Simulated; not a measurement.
Records of electronic-structure calculations.

```cif
data_al3c
_symmetry_space_group_name_H-M 'P6_322'
_symmetry_Int_Tables_number 182
_cell_length_a 5.1217
_cell_length_b 5.1217
_cell_length_c 4.6319
_cell_angle_alpha 90.000
_cell_angle_beta 90.000
_cell_angle_gamma 120.000
_cell_volume 105.23
loop_
_atom_site_label
_atom_site_type_symbol
_atom_site_symmetry_multiplicity
_atom_site_Wyckoff_symbol
_atom_site_fract_x
_atom_site_fract_y
_atom_site_fract_z
_atom_site_occupancy
Al1 Al 6 g 0.00000 0.32486 0.50000 1
C1 C 2 c 0.66667 0.33333 0.75000 1
_calc_subject 'A hypothetical structure for Al3C'
_calc_method 'DFT, r2SCAN, plane-wave PAW, files of the set soft_1, scalar-relativistic, no spin, cell and ions relaxed at zero pressure; PAW set soft_1 (and 1 further level or step)'
_calc_program 'unnamed code'
_calc_settings_of_one_run 'cutoff 500 eV, 6×6×6 k-mesh, Fermi-Dirac occupations, smearing width 0.05 eV, PAW set soft 1'
_calc_cost '2 runs, 12 s in all on 4 threads of AMD EPYC 9B45 (Zen 5), shared host (the runs of this entry)'
_calc_notes 'Bands cross the Fermi level, so it is a metal or semimetal at this level.'
_calc_space_group_relaxed 'P6_322'
_calc_conventional_cell 'a = 5.122, b = 5.122, c = 4.632 Å; α = 90.0°, β = 90.0°, γ = 120.0°'
_calc_volume_per_atom '13.15 Å³ (guess 14.69)'
```

[Logs are printed without paths, hosts, clocks, repeated set-up lines and the standing remarks that a program may print on its own settings, such as how far it seeks lower states.]

[Hosts, paths, dates, database ids (printed as entryN), source tags and the programs' standing remarks are cut or masked in the printed files.]
